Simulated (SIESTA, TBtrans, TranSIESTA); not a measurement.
# Transport through 11 atomic layers of Si(001), Si-terminated, between Al(100) leads (relaxed at zero bias, lead layers held), part 3 of 4

Aim: how much does the transmission of 11 atomic layers of Si(001), Si-terminated, between Al(100) leads (relaxed at zero bias, lead layers held) hang on the level of theory, and what does each level cost? The current runs along the third cell vector; the first and last atoms are layers of the leads.

SIESTA 5.4.2, TranSIESTA 5.4.2 and TBtrans 5.4.2; PBE, numerical atomic orbitals (DZP), PseudoDojo norm-conserving files converted to PSML; other levels are named step by step (the session's first sound run).

So far. Step 3 (One principal layer of the lead): SIESTA lists orbital radii in bohr. The longest on the lead's atoms, 7.97 bohr, is 4.22 Å, so two such orbitals overlap up to 8.43 Å; the nearest atoms of layers two apart are 10.30 Å apart. The projectors of the pseudopotentials let the Hamiltonian reach a little farther than the overlap. Step 4 (The junction at zero bias): The open region is not held to a fixed charge; it ends 0.017 electron under neutrality, which is small.

## Step 5: Transmission at zero bias

This step: PBE, numerical atomic orbitals (DZP), PseudoDojo norm-conserving files converted to PSML; open system by non-equilibrium Green functions (TBtrans 5.4.2).

T(E) comes from the Green function of the saved Hamiltonian with both leads attached, energy by energy.

Contents of TBT.fdf:

```
TS.Voltage 0 eV
%block TBT.k
  12 0 0 0.0
  0 12 0 0.0
  0 0 1 0.0
%endblock TBT.k
%block TBT.Contour.line
  from -0.62 eV to 0.62 eV
  delta 0.04 eV
  method mid-rule
%endblock TBT.Contour.line
TBT.T.Bulk true
TBT.DOS.Gf true
TBT.T.Eig 0
TBT.Elecs.Eta 0.0001 eV
%include DEV.fdf
```

Command:

```
OMP_NUM_THREADS=1 mpirun -n 4 tbtrans TBT.fdf > dzp.tbt0.out
```

The program printed:

```text
[set-up: chosen lines alone; mixer, timer, moment and ruler lines and repeats of a warning are left out throughout]
                           *  WELCOME TO TBtrans  *
reinit: Reading from file TBT.fdf
reinit: System Label: DEV
tbt: Number of transport k-points = 74
tbt: Electronic temperature (reference)             =  300.0000 K
tbt: No applied bias
tbt:           >> Electrodes <<
tbt: >> Left
tbt:   Chemical shift                               =    0.000000 eV
tbt:   Electronic temperature                       =  300.000000 K
tbt:   Electrode self-energy imaginary Eta          =  0.1000E-03 eV
tbt: >> Right
tbt:   Chemical shift                               =    0.000000 eV
tbt:   Electronic temperature                       =  300.000000 K
tbt:   Electrode self-energy imaginary Eta          =  0.1000E-03 eV
ts:              >> TBtrans contour <<
 Left principal cell is perfect!
 Right principal cell is perfect!
Region (21): [A]-device
  [ 9 -- 29 ]
  [ 1 -- 8 ]
  [ 9 -- 14 ]
  [ 30 -- 37 ]
  [ 23 -- 29 ]
Region (4): [TRI] device region
tbt: [memory] sum of electrode and sparse: 24.173 MB
tbt: Estimated file size of DEV.TBT.nc: 4.244 MB
[...]
Currents (ensure entire Fermi function window):
Left -> Right, V [V] / I [A]:  0.00000     V /  0.00000     A
Left -> Right, V [V] / P [W]:  0.00000     V /  0.00000     W
```

Wall time 78 s (4 MPI ranks of Arm Neoverse V2, shared host); peak memory 0.26 GiB.

This step gave:

| Item | Value |
| --- | --- |
| transmission at the Fermi level | 0.06124 |
| open channels of the lead | 3.173 |
| conductance | 0.06199 G₀ |
| conductance per area | 2.94e13 S/m² |
| thermopower | -8.320 μV/K |

One spin. Table of transmission by energy, zero at the Fermi level:

```tsv
energy (eV)	transmission
-0.600	0.115
-0.560	0.0949
-0.520	0.0802
-0.480	0.0659
-0.440	0.0600
-0.400	0.0585
-0.360	0.0505
-0.320	0.0493
-0.280	0.0455
-0.240	0.0541
-0.200	0.0514
-0.160	0.0516
-0.120	0.0531
-0.080	0.0588
-0.040	0.0591
0.000	0.0612
0.040	0.0649
0.080	0.0675
0.120	0.0785
0.160	0.0687
0.200	0.0706
0.240	0.0784
0.280	0.105
0.320	0.114
0.360	0.105
0.400	0.0983
0.440	0.114
0.480	0.116
0.520	0.142
0.560	0.164
0.600	0.178
```

At the mean Fermi level; k in fractions of b1, b2. Transmission by k, the first 40 of 74 rows:

```tsv
k1	k2	weight	t
-0.4167	0	0.01389	0.02156
-0.3333	0	0.01389	0.1399
-0.25	0	0.01389	0.08518
-0.1667	0	0.01389	0.1428
-0.08333	0	0.01389	0.7318
0	0	0.006944	1.438
0.5	0	0.006944	5.01e-6
-0.4167	0.08333	0.01389	0.003235
-0.3333	0.08333	0.01389	0.01979
-0.25	0.08333	0.01389	0.005679
-0.1667	0.08333	0.01389	0.01349
-0.08333	0.08333	0.01389	0.1545
0	0.08333	0.01389	0.6491
0.08333	0.08333	0.01389	0.1545
0.1667	0.08333	0.01389	0.01349
0.25	0.08333	0.01389	0.005679
0.3333	0.08333	0.01389	0.01979
0.4167	0.08333	0.01389	0.003235
0.5	0.08333	0.01389	0.001536
-0.4167	0.1667	0.01389	0.002881
-0.3333	0.1667	0.01389	0.002884
-0.25	0.1667	0.01389	0.01004
-0.1667	0.1667	0.01389	0.02088
-0.08333	0.1667	0.01389	0.01332
0	0.1667	0.01389	0.128
0.08333	0.1667	0.01389	0.01332
0.1667	0.1667	0.01389	0.02088
0.25	0.1667	0.01389	0.01004
0.3333	0.1667	0.01389	0.002884
0.4167	0.1667	0.01389	0.002881
0.5	0.1667	0.01389	0.002085
-0.4167	0.25	0.01389	0.01641
-0.3333	0.25	0.01389	0.02785
-0.25	0.25	0.01389	0.02268
-0.1667	0.25	0.01389	0.01116
-0.08333	0.25	0.01389	0.005333
0	0.25	0.01389	0.0789
0.08333	0.25	0.01389	0.005333
0.1667	0.25	0.01389	0.01116
0.25	0.25	0.01389	0.02268
```

Mulliken DOS an atom, one spin over height of the atomic layer and energy from the Fermi level.

Values in states/eV, 22 rows by 16 columns, each cell a mean:
```
0.173 0.203 0.193 0.157 0.105 0.087 0.084 0.089 0.083 0.087 0.105 0.157 0.193 0.198 0.186 0.164
0.176 0.206 0.203 0.161 0.099 0.082 0.076 0.077 0.076 0.081 0.099 0.161 0.204 0.201 0.189 0.167
0.175 0.222 0.253 0.196 0.095 0.078 0.071 0.062 0.079 0.087 0.114 0.230 0.274 0.244 0.214 0.186
0.175 0.218 0.238 0.187 0.096 0.085 0.080 0.063 0.083 0.084 0.101 0.192 0.242 0.213 0.188 0.167
0.179 0.222 0.235 0.184 0.095 0.072 0.065 0.064 0.064 0.073 0.095 0.182 0.236 0.214 0.189 0.165
0.195 0.240 0.246 0.204 0.110 0.085 0.083 0.081 0.085 0.089 0.122 0.221 0.261 0.247 0.217 0.188
0.182 0.217 0.200 0.169 0.100 0.072 0.065 0.068 0.066 0.074 0.106 0.177 0.207 0.221 0.200 0.170
0.170 0.190 0.172 0.134 0.076 0.054 0.047 0.045 0.048 0.058 0.087 0.147 0.181 0.200 0.188 0.163
0.173 0.191 0.173 0.129 0.071 0.052 0.049 0.046 0.046 0.067 0.108 0.167 0.193 0.220 0.205 0.175
0.186 0.206 0.202 0.147 0.071 0.052 0.047 0.044 0.046 0.059 0.088 0.158 0.203 0.218 0.212 0.188
0.168 0.185 0.166 0.123 0.069 0.051 0.045 0.040 0.045 0.050 0.070 0.122 0.166 0.180 0.186 0.169
0.175 0.190 0.166 0.121 0.069 0.049 0.043 0.038 0.043 0.050 0.070 0.121 0.164 0.182 0.191 0.174
0.182 0.201 0.175 0.125 0.069 0.048 0.041 0.035 0.041 0.049 0.069 0.128 0.176 0.194 0.204 0.186
0.172 0.198 0.181 0.126 0.066 0.045 0.037 0.032 0.037 0.045 0.065 0.132 0.189 0.198 0.198 0.173
0.171 0.198 0.180 0.124 0.063 0.043 0.033 0.029 0.034 0.043 0.063 0.125 0.181 0.195 0.192 0.162
0.169 0.196 0.182 0.124 0.062 0.042 0.032 0.027 0.032 0.042 0.061 0.126 0.184 0.193 0.186 0.153
0.168 0.189 0.174 0.117 0.061 0.041 0.031 0.027 0.031 0.040 0.060 0.120 0.177 0.186 0.181 0.147
0.169 0.183 0.162 0.107 0.061 0.041 0.032 0.028 0.031 0.040 0.060 0.106 0.159 0.178 0.187 0.156
0.166 0.183 0.165 0.111 0.063 0.043 0.034 0.030 0.034 0.043 0.062 0.106 0.161 0.184 0.196 0.161
0.166 0.183 0.168 0.113 0.066 0.046 0.038 0.034 0.038 0.046 0.065 0.111 0.165 0.179 0.182 0.144
0.170 0.182 0.169 0.115 0.072 0.052 0.045 0.041 0.044 0.051 0.069 0.109 0.161 0.175 0.183 0.152
0.175 0.189 0.178 0.121 0.075 0.055 0.048 0.043 0.047 0.054 0.072 0.112 0.166 0.177 0.187 0.155
```
Columns: height of the atomic layer (Å) from 8.99 to 30.9 (not evenly spaced); rows upwards: energy from the Fermi level (eV) from -0.6 to 0.6.

One spin. The open channels of the lead by energy, zero at the Fermi level:

energy (eV), open channels of the lead and a bar from the least value:
```
   -0.600       3.06 ###
   -0.560       3.01 
   -0.520       3.01 
   -0.480       3.01 
   -0.440       3.01 
   -0.400       3.06 ###
   -0.360       3.12 #####
   -0.320       3.14 ######
   -0.280       3.14 ######
   -0.240       3.20 #########
   -0.200       3.26 ###########
   -0.160       3.26 ###########
   -0.120       3.26 ###########
   -0.080       3.31 ##############
   -0.040       3.31 ##############
    0.000       3.17 ########
    0.040       3.23 ##########
    0.080       3.23 ##########
    0.120       3.17 ########
    0.160       3.13 ######
    0.200       3.13 ######
    0.240       3.13 ######
    0.280       3.19 ########
    0.320       3.35 ################
    0.360       3.35 ################
    0.400       3.35 ################
    0.440       3.30 #############
    0.480       3.33 ###############
    0.520       3.55 #########################
    0.560       3.55 #########################
    0.600       3.66 ##############################
```

One spin; device region. Table of density of states, device by energy, zero at the Fermi level; read off at these points:

energy (eV), density of states, device (states/eV) and a bar from the least value:
```
   -0.600       2.75 #####
   -0.560       2.71 ####
   -0.520       2.61 ##
   -0.480       2.59 #
   -0.440       2.60 #
   -0.400       2.67 ###
   -0.360       2.54 
   -0.320       2.60 ##
   -0.280       2.66 ###
   -0.240       2.74 #####
   -0.200       2.75 #####
   -0.160       2.75 #####
   -0.120       2.92 #########
   -0.080       2.89 #########
   -0.040       2.80 ######
    0.000       2.69 ####
    0.040       2.74 #####
    0.080       3.11 ##############
    0.120       3.35 ####################
    0.160       2.73 #####
    0.200       2.89 #########
    0.240       3.00 ###########
    0.280       3.73 #############################
    0.320       3.77 ##############################
    0.360       3.35 ####################
    0.400       3.11 ##############
    0.440       3.59 ##########################
    0.480       3.70 ############################
    0.520       3.22 #################
    0.560       3.16 ###############
    0.600       3.20 ################
```

The conductance is 0.0620 G0. The thermopower is negative, since T(E) rises through the Fermi level. By hand: With G0 = 2e²/h = 77.48 µS, G = 0.0620 × 77.48 µS = 4.80 µS, a resistance of 208 kΩ a cell. Mott's formula S = −(π²k²T/3e) d ln T/dE has the factor 7.33 µV/K × eV at 300 K; T(−0.05 eV) = 0.05898 and T(+0.05 eV) = 0.06556 give a slope of 1.06 per eV and S ≈ -7.75 µV/K, against -8.32 from the full integral. Per area that is a resistance of 0.0340 Ω µm².

## Step 6: Self-consistent junction, 0 V, case periodic cell

This step: PBE, numerical atomic orbitals (DZP), PseudoDojo norm-conserving files converted to PSML; periodic run of the junction (SIESTA 5.4.2).

Changed here: periodic cell. A periodic run needs no contour and no self-energies in its cycle; at zero bias it agrees with the open one where the leads screen well.

Contents of DEV.fdf:

```
SystemLabel DEV
NumberOfAtoms 37
NumberOfSpecies 2
%block ChemicalSpeciesLabel
  1 13 Al
  2 14 Si
%endblock ChemicalSpeciesLabel
LatticeConstant 1.0 Ang
%block LatticeVectors
  4.040000 0.000000 0.000000
  0.000000 4.040000 0.000000
  0.000000 0.000000 39.959286
%endblock LatticeVectors
AtomicCoordinatesFormat Ang
%block AtomicCoordinatesAndAtomicSpecies
  0.000000 0.000000 1.010000 1
  2.020000 2.020000 1.010000 1
  2.020000 0.000000 3.030000 1
  0.000000 2.020000 3.030000 1
  0.000000 0.000000 5.050000 1
  2.020000 2.020000 5.050000 1
  2.020000 0.000000 7.070000 1
  0.000000 2.020000 7.070000 1
  0.000000 0.000000 8.937206 1
  2.020000 2.020000 9.034995 1
  2.020000 0.000000 10.894700 1
  0.000000 2.020000 10.996554 1
  0.000000 0.000000 12.573958 2
  2.020000 0.000000 13.850540 2
  2.020000 2.020000 15.120560 2
  0.000000 2.020000 16.401065 2
  0.000000 0.000000 17.687653 2
  2.020000 0.000000 18.969714 2
  2.020000 2.020000 20.251693 2
  0.000000 2.020000 21.538147 2
  0.000000 0.000000 22.818773 2
  2.020000 0.000000 24.089520 2
  2.020000 2.020000 25.367632 2
  2.020000 0.000000 27.046641 1
  0.000000 2.020000 26.945319 1
  0.000000 0.000000 28.913226 1
  2.020000 2.020000 29.014100 1
  2.020000 0.000000 30.896952 1
  0.000000 2.020000 30.926674 1
  0.000000 0.000000 32.889286 1
  2.020000 2.020000 32.889286 1
  2.020000 0.000000 34.909286 1
  0.000000 2.020000 34.909286 1
  0.000000 0.000000 36.929286 1
  2.020000 2.020000 36.929286 1
  2.020000 0.000000 38.949286 1
  0.000000 2.020000 38.949286 1
%endblock AtomicCoordinatesAndAtomicSpecies
XC.Functional GGA
XC.Authors PBE
PAO.BasisSize DZP
PAO.EnergyShift 0.01 Ry
PAO.SplitNorm 0.15
Mesh.Cutoff 250 Ry
ElectronicTemperature 300 K
Spin non-polarized
MaxSCFIterations 200
SCF.MustConverge true
SCF.DM.Tolerance 0.0001
SCF.H.Tolerance 0.001 eV
SCF.Mixer.Method Pulay
SCF.Mixer.Weight 0.05
SCF.Mixer.History 10
WriteMullikenPop 1
%block kgrid.MonkhorstPack
  6 0 0 0.0
  0 6 0 0.0
  0 0 2 0.0
%endblock kgrid.MonkhorstPack
%block TS.Elecs
  Left
  Right
%endblock TS.Elecs
%block TS.Elec.Left
  HS ELEC.TSHS
  DM-init bulk
  chemical-potential Left
  semi-inf-direction -A3
  electrode-position 1
  bulk true
  Eta 0.0001 eV
  Out-of-core true
  tbt.Out-of-core false
%endblock TS.Elec.Left
%block TS.Elec.Right
  HS ELEC.TSHS
  DM-init bulk
  chemical-potential Right
  semi-inf-direction +A3
  electrode-position end -1
  bulk true
  Eta 0.0001 eV
  Out-of-core true
  tbt.Out-of-core false
%endblock TS.Elec.Right
%block TS.ChemPots
  Left
  Right
%endblock TS.ChemPots
%block TS.ChemPot.Left
  mu V/2
  contour.eq
    begin
      C-Left
      T-Left
    end
%endblock TS.ChemPot.Left
%block TS.Contour.C-Left
  part circle
  from -30.0 eV + V/2 to -10 kT + V/2
  points 25
  method g-legendre
%endblock TS.Contour.C-Left
%block TS.Contour.T-Left
  part tail
  from prev to inf
  points 10
  method g-fermi
%endblock TS.Contour.T-Left
%block TS.ChemPot.Right
  mu -V/2
  contour.eq
    begin
      C-Right
      T-Right
    end
%endblock TS.ChemPot.Right
%block TS.Contour.C-Right
  part circle
  from -30.0 eV - V/2 to -10 kT - V/2
  points 25
  method g-legendre
%endblock TS.Contour.C-Right
%block TS.Contour.T-Right
  part tail
  from prev to inf
  points 10
  method g-fermi
%endblock TS.Contour.T-Right
TS.Elecs.Neglect.Principal true
TS.Contours.Eq.Pole 2.5 eV
%block TS.Contours.nEq
  neq
%endblock TS.Contours.nEq
%block TS.Contour.nEq.neq
  part line
  from -|V|/2 - 5 kT to |V|/2 + 5 kT
  delta 0.02 eV
  method mid-rule
%endblock TS.Contour.nEq.neq
Diag.ParallelOverK true
SaveElectrostaticPotential true
DM.UseSaveDM true
SolutionMethod diagon
TS.HS.Save true
```

Command:

```
OMP_NUM_THREADS=1 mpirun -n 4 siesta DEV.fdf > periodic.scf0.out
```

The program printed:

```text
[...]
initatomlists: Number of atoms, orbitals, and projectors:     37   481   666
siesta: k-grid: Number of k-points = 46
Attempting to read DM from file... Failed...
InitMesh: MESH = 40 x 40 x 384 = 614400
[...]
iscf     Eharris(eV)        E_KS(eV)     FreeEng(eV)     dDmax    Ef(eV) dHmax(eV)
[...]
scf:   17    -2900.865563    -2900.865536    -2900.893071  0.000318 -4.514959  0.002389
   scf:   18    -2900.865586    -2900.865561    -2900.893085  0.000368 -4.515106  0.001691
   scf:   19    -2900.865575    -2900.865568    -2900.893088  0.000134 -4.515162  0.001114
   scf:   20    -2900.865574    -2900.865571    -2900.893089  0.000085 -4.515190  0.000813
[...]
SCF Convergence by DM+H criterion
max |DM_out - DM_in|         :     0.0000853517
max |H_out - H_in|      (eV) :     0.0008132381
SCF cycle converged after 20 iterations
siesta:         Total =   -2900.865571
siesta:         Fermi =      -4.515190
Job completed
```

Elapsed: 2.5 min, on 4 MPI ranks; peak memory 1.7 GiB.

Counted from each run's Fermi level, the end layer's on-site energies lie 0.031 eV from those of the bulk electrode, a small step on average.

## Step 7: Transmission at zero bias, case periodic cell

This step: PBE, numerical atomic orbitals (DZP), PseudoDojo norm-conserving files converted to PSML; Hamiltonian of the periodic cell between leads' self-energies (TBtrans 5.4.2).

Changes to TBT.fdf since step 5:

```diff
@@ -1,2 +1,3 @@
 TS.Voltage 0 eV
+TBT.HS DEV.TSHS
 %block TBT.k
```

Command:

```
OMP_NUM_THREADS=1 mpirun -n 4 tbtrans TBT.fdf > periodic.tbt0.out
```

The program printed:

```text
[set-up: chosen lines alone; mixer, timer, moment and ruler lines and repeats of a warning are left out throughout]
                           *  WELCOME TO TBtrans  *
reinit: Reading from file TBT.fdf
reinit: System Label: DEV
tbt: Number of transport k-points = 74
tbt: Electronic temperature (reference)             =  300.0000 K
tbt: No applied bias
tbt:           >> Electrodes <<
tbt: >> Left
tbt:   Chemical shift                               =    0.000000 eV
tbt:   Electronic temperature                       =  300.000000 K
[...]
tbt:   Electronic temperature                       =  300.000000 K
tbt:   Electrode self-energy imaginary Eta          =  0.1000E-03 eV
ts:              >> TBtrans contour <<
 Left principal cell is perfect!
 Right principal cell is perfect!
Region (21): [A]-device
  [ 9 -- 29 ]
  [ 1 -- 8 ]
  [ 9 -- 14 ]
  [ 30 -- 37 ]
  [ 23 -- 29 ]
Region (4): [TRI] device region
tbt: [memory] sum of electrode and sparse: 24.173 MB
tbt: Estimated file size of DEV.TBT.nc: 4.244 MB
[...]
Currents (ensure entire Fermi function window):
Left -> Right, V [V] / I [A]:  0.00000     V /  0.00000     A
Left -> Right, V [V] / P [W]:  0.00000     V /  0.00000     W
```

Run time: 77 s. Hardware: 4 MPI ranks; peak memory 0.27 GiB.

One spin. The transmission by energy, zero at the Fermi level:

```tsv
energy (eV)	transmission
-0.600	0.119
-0.560	0.0910
-0.480	0.0657
-0.440	0.0639
-0.360	0.0493
-0.320	0.0537
-0.240	0.0591
-0.200	0.0516
-0.160	0.0509
-0.080	0.0602
-0.040	0.0599
0.000	0.0619
0.040	0.0655
0.080	0.0674
0.160	0.0675
0.200	0.0760
0.240	0.0799
0.320	0.116
0.360	0.128
0.440	0.128
0.480	0.119
0.560	0.171
0.600	0.184
```

The conductance is 0.0625 G0, 0.86 % over that of the case PBE, DZP. Per area that is a resistance of 0.0337 Ω µm².

## Step 8: The junction at zero bias, case basis SZP, periodic cell

This step: PBE, numerical atomic orbitals (SZP), PseudoDojo norm-conserving files converted to PSML; periodic run of the junction (SIESTA 5.4.2).

Changed here: basis SZP, periodic cell. A smaller basis is cheaper as a rule and a larger one more complete; the conductance shows what that is worth. The electrode was run again at this level first.

Changes to DEV.fdf since step 6:

```diff
@@ -55,3 +55,3 @@
 XC.Authors PBE
-PAO.BasisSize DZP
+PAO.BasisSize SZP
 PAO.EnergyShift 0.01 Ry
```

Command:

```
OMP_NUM_THREADS=1 mpirun -n 4 siesta DEV.fdf > szp.scf0.out
```

The program printed:

```text
[...]
initatomlists: Number of atoms, orbitals, and projectors:     37   333   666
siesta: k-grid: Number of k-points = 46
Attempting to read DM from file... Failed...
InitMesh: MESH = 40 x 40 x 384 = 614400
[...]
iscf     Eharris(eV)        E_KS(eV)     FreeEng(eV)     dDmax    Ef(eV) dHmax(eV)
[...]
scf:   16    -2889.445066    -2889.445054    -2889.473312  0.000210 -4.550624  0.002961
   scf:   17    -2889.445060    -2889.445057    -2889.473314  0.000051 -4.550662  0.002217
   scf:   18    -2889.445071    -2889.445064    -2889.473317  0.000119 -4.550647  0.001007
   scf:   19    -2889.445072    -2889.445068    -2889.473319  0.000075 -4.550673  0.000660
[...]
SCF Convergence by DM+H criterion
max |DM_out - DM_in|         :     0.0000751671
max |H_out - H_in|      (eV) :     0.0006596582
SCF cycle converged after 19 iterations
siesta:         Total =   -2889.445068
siesta:         Fermi =      -4.550673
Job completed
```

It took 80 s on 4 MPI ranks; peak memory 1.4 GiB.

Counted from each run's Fermi level, the end layer's on-site energies lie 0.033 eV from those of the bulk electrode, a small step on average. The largest force on an atom between the electrode layers is 0.32 eV/Å.

## Step 9: T(E) at 0 V, case basis SZP, periodic cell

This step: PBE, numerical atomic orbitals (SZP), PseudoDojo norm-conserving files converted to PSML; Hamiltonian of the periodic cell between leads' self-energies (TBtrans 5.4.2).

TBT.fdf is that of step 7.

Command:

```
OMP_NUM_THREADS=1 mpirun -n 4 tbtrans TBT.fdf > szp.tbt0.out
```

The program printed:

```text
[set-up: chosen lines alone; mixer, timer, moment and ruler lines and repeats of a warning are left out throughout]
                           *  WELCOME TO TBtrans  *
reinit: Reading from file TBT.fdf
reinit: System Label: DEV
tbt: Number of transport k-points = 74
tbt: Electronic temperature (reference)             =  300.0000 K
tbt: No applied bias
tbt:           >> Electrodes <<
tbt: >> Left
tbt:   Chemical shift                               =    0.000000 eV
tbt:   Electronic temperature                       =  300.000000 K
[...]
tbt:   Electronic temperature                       =  300.000000 K
tbt:   Electrode self-energy imaginary Eta          =  0.1000E-03 eV
ts:              >> TBtrans contour <<
 Left principal cell is perfect!
 Right principal cell is perfect!
Region (21): [A]-device
  [ 9 -- 29 ]
  [ 1 -- 8 ]
  [ 9 -- 14 ]
  [ 30 -- 37 ]
  [ 23 -- 29 ]
Region (4): [TRI] device region
tbt: [memory] sum of electrode and sparse: 14.542 MB
tbt: Estimated file size of DEV.TBT.nc: 2.948 MB
[...]
Currents (ensure entire Fermi function window):
Left -> Right, V [V] / I [A]:  0.00000     V /  0.00000     A
Left -> Right, V [V] / P [W]:  0.00000     V /  0.00000     W
```

Run time: 27 s. Hardware: 4 MPI ranks; peak memory 0.27 GiB.

One spin. Table of transmission by energy, zero at the Fermi level:

```tsv
energy (eV)	transmission
-0.600	0.0977
-0.560	0.0745
-0.520	0.0613
-0.480	0.0528
-0.440	0.0485
-0.400	0.0438
-0.360	0.0346
-0.320	0.0344
-0.280	0.0338
-0.240	0.0351
-0.200	0.0414
-0.160	0.0369
-0.120	0.0360
-0.080	0.0495
-0.040	0.0504
0.000	0.0487
0.040	0.0495
0.080	0.0560
0.120	0.0568
0.160	0.0585
0.200	0.0589
0.240	0.0615
0.280	0.0717
0.320	0.0798
0.360	0.100
0.400	0.0933
0.440	0.0905
0.480	0.0973
0.520	0.119
0.560	0.137
0.600	0.155
```

The conductance is 0.0498 G0, 20 % under that of the case PBE, DZP. Per area that is a resistance of 0.0423 Ω µm².

[end of part 3 of 4]

[Logs are printed without paths, hosts, clocks, repeated set-up lines and the standing remarks that a program may print on its own settings, such as how far it seeks lower states.]

[Hosts, paths, dates, database ids (printed as entryN), source tags and the programs' standing remarks are cut or masked in the printed files.]

[The hand estimate by Mott's formula is printed only where it lies within 25 % of the full integral.]
